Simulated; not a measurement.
# Calculated records

```json
{"subject": "Simulated STM of Cr2NF2 MXene, 2 layers, AA", "lattice_ang": [[2.9687, -0.0, -0.0], [-1.4844, 2.571, 0.0], [0.0, 0.0, 27.5853]], "atoms": [["F", 0.3333, 0.6667, 0.3081], ["Cr", 0.6667, 0.3333, 0.3521], ["N", 0.0, 0.0, 0.384], ["Cr", 0.3333, 0.6667, 0.416], ["F", 0.6667, 0.3333, 0.4599], ["F", 0.3333, 0.6667, 0.5401], ["Cr", 0.6667, 0.3333, 0.584], ["N", 1.0, 1.0, 0.616], ["Cr", 0.3333, 0.6667, 0.6479], ["F", 0.6667, 0.3333, 0.6919]], "method": "plane-wave DFT, LDA, built-in PAW; Tersoff-Hamann images (and 3 further levels or steps)", "program": "unnamed code", "settings_of_one_run": "cutoff 600 eV, 24×24×1 k-mesh, Fermi-Dirac occupations, smearing width 0.05 eV, collinear spin, surface Cr2NF2 MXene, 2 layers, AA, biases (-1, -1.5, -2.5, 1, 1.5, 2.5) V, heights (3, 5) Å, starting moments 0.05 1.21 -0.06 1.21 0.05 -0.05 -1.21 0.06 -1.21 -0.05 μB", "cost": "6 runs, 1.6 h in all on 4 threads of Arm Neoverse N1, shared host (the runs of this entry)", "notes": "In doubt: warnings of the run leave room for a lower electronic state (in some of the runs), so energies may not be the lowest and differences between runs may mislead. The run is spin-polarised, with a total moment of 0.00 μB a cell (absolute 7.03). The program’s warnings: look outside group, minimisation memory short and seeded moment not kept. The program flags that a lower electronic or magnetic state may exist in some of these runs, so differences between them are in doubt. The MXene’s terminations sit over the metal atoms of its far layer; the site over carbon or nitrogen, which some compounds prefer, was not run.", "results": {"work_function": "5.51 eV", "filled_states_sample_bias_minus_1_v_setpoint_the_mean_density_at_3_a": "corrugation 0.073 Å, highest over F", "filled_states_sample_bias_minus_1_v_setpoint_the_mean_density_at_5_a": "corrugation 0.012 Å, highest over F", "filled_states_sample_bias_minus_1p5_v_setpoint_the_mean_density_at_3_a": "corrugation 0.092 Å, highest over F", "filled_states_sample_bias_minus_1p5_v_setpoint_the_mean_density_at_5_a": "corrugation 0.015 Å, highest over F", "filled_states_sample_bias_minus_2p5_v_setpoint_the_mean_density_at_3_a": "corrugation 0.12 Å, highest over F", "filled_states_sample_bias_minus_2p5_v_setpoint_the_mean_density_at_5_a": "corrugation 0.018 Å, highest over F", "empty_states_sample_bias_plus_1_v_setpoint_the_mean_density_at_3_a": "corrugation 0.13 Å, highest over F", "empty_states_sample_bias_plus_1_v_setpoint_the_mean_density_at_5_a": "corrugation 0.026 Å, highest over F", "empty_states_sample_bias_plus_1p5_v_setpoint_the_mean_density_at_3_a": "corrugation 0.092 Å, highest over F", "empty_states_sample_bias_plus_1p5_v_setpoint_the_mean_density_at_5_a": "corrugation 0.015 Å, highest over F", "empty_states_sample_bias_plus_2p5_v_setpoint_the_mean_density_at_3_a": "corrugation 0.10 Å, highest over F", "empty_states_sample_bias_plus_2p5_v_setpoint_the_mean_density_at_5_a": "corrugation 0.022 Å, highest over F"}}
```

[Logs are printed without paths, hosts, clocks, repeated set-up lines and the standing remarks that a program may print on its own settings, such as how far it seeks lower states.]

[Hosts, paths, dates, database ids (printed as entryN), source tags and the programs' standing remarks are cut or masked in the printed files.]
